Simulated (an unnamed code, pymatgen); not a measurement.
# Indexing a powder pattern

A single-phase powder gives the lines below with neutrons of λ = 2.52 Å. Its formula is NaScBr3. Its calculated density is 3.27 g/cm³.

The pattern is calculated, not measured: kinematic powder neutron diffraction, constant wavelength, bound coherent scattering lengths of natural elements, Lorentz factor 1/(sin² θ cos θ), nuclear scattering alone (pymatgen; no thermal factor). Listed are lines of intensity 0.1 or more between 5° and 150°.

2θ in degrees (relative intensity): 27.056 (56), 38.636 (20), 47.802 (15), 55.788 (85), 63.075 (51), 69.917 (15), 82.847 (100), 89.136 (42), 95.414 (11), 101.759 (18), 108.254 (57), 115.003 (31), 122.148 (22), 138.675 (53), 149.362 (97)

Q: What are the crystal system, the lattice parameters and the possible space groups?

Take 1/d² = (2 sin θ/λ)² for each line. The values are whole multiples N of one number, 0.034466 Å⁻², so the metric is cubic with N = h² + k² + l².

| 2θ (°) | 1/d² (Å⁻²) | N | hkl | a = d√N (Å) |
| --- | --- | --- | --- | --- |
| 27.056 | 0.03447 | 1 | 100 | 5.3864 |
| 38.636 | 0.06893 | 2 | 110 | 5.3865 |
| 47.802 | 0.10340 | 3 | 111 | 5.3865 |
| 55.788 | 0.13786 | 4 | 200 | 5.3865 |
| 63.075 | 0.17233 | 5 | 210 | 5.3865 |
| 69.917 | 0.20680 | 6 | 211 | 5.3865 |
| 82.847 | 0.27572 | 8 | 220 | 5.3865 |
| 89.136 | 0.31019 | 9 | 221, 300 | 5.3865 |
| 95.414 | 0.34466 | 10 | 310 | 5.3865 |
| 101.759 | 0.37912 | 11 | 311 | 5.3865 |
| 108.254 | 0.41359 | 12 | 222 | 5.3865 |
| 115.003 | 0.44806 | 13 | 320 | 5.3865 |
| 122.148 | 0.48252 | 14 | 321 | 5.3865 |
| 138.675 | 0.55145 | 16 | 400 | 5.3865 |
| 149.362 | 0.58592 | 17 | 410, 322 | 5.3865 |

Cell: a = 5.3865 Å; volume 156.3 Å³.

In the true structure no condition holds for general hkl: the lattice is primitive. The space group sets no further condition on zones or rows. Absences alone leave P23, Pm-3, P432, P-43m and Pm-3m; intensities must choose among them.

Z = ρV/(1.6605 M) = 3.27 × 156.3/(1.6605 × 307.66) = 1.00, so Z = 1.

The pattern was computed from this structure, NaScBr3, Pm-3m (no. 221):

| site | atom | x | y | z |
| --- | --- | --- | --- | --- |
| 3c | Br | 1/2 | 1/2 | 0 |
| 1b | Sc | 1/2 | 1/2 | 1/2 |
| 1a | Na | 0 | 0 | 0 |

A made-up structure: cell and coordinates come from a PBE relaxation of a made-up starting structure.

What the underlying runs cost (NaScBr3), all on 4 threads of Arm Neoverse V2, shared host:

| program | run | level | atoms | k-mesh | cutoff | wall time |
| --- | --- | --- | --- | --- | --- | --- |
| pymatgen | neutron powder pattern | – | – | – | – | 1.1 s |
| unnamed code | cell relaxation | PBE | 5 | 5×5×5 | 420 eV | 2.6 s |

[A formula made up here can match a known compound.]
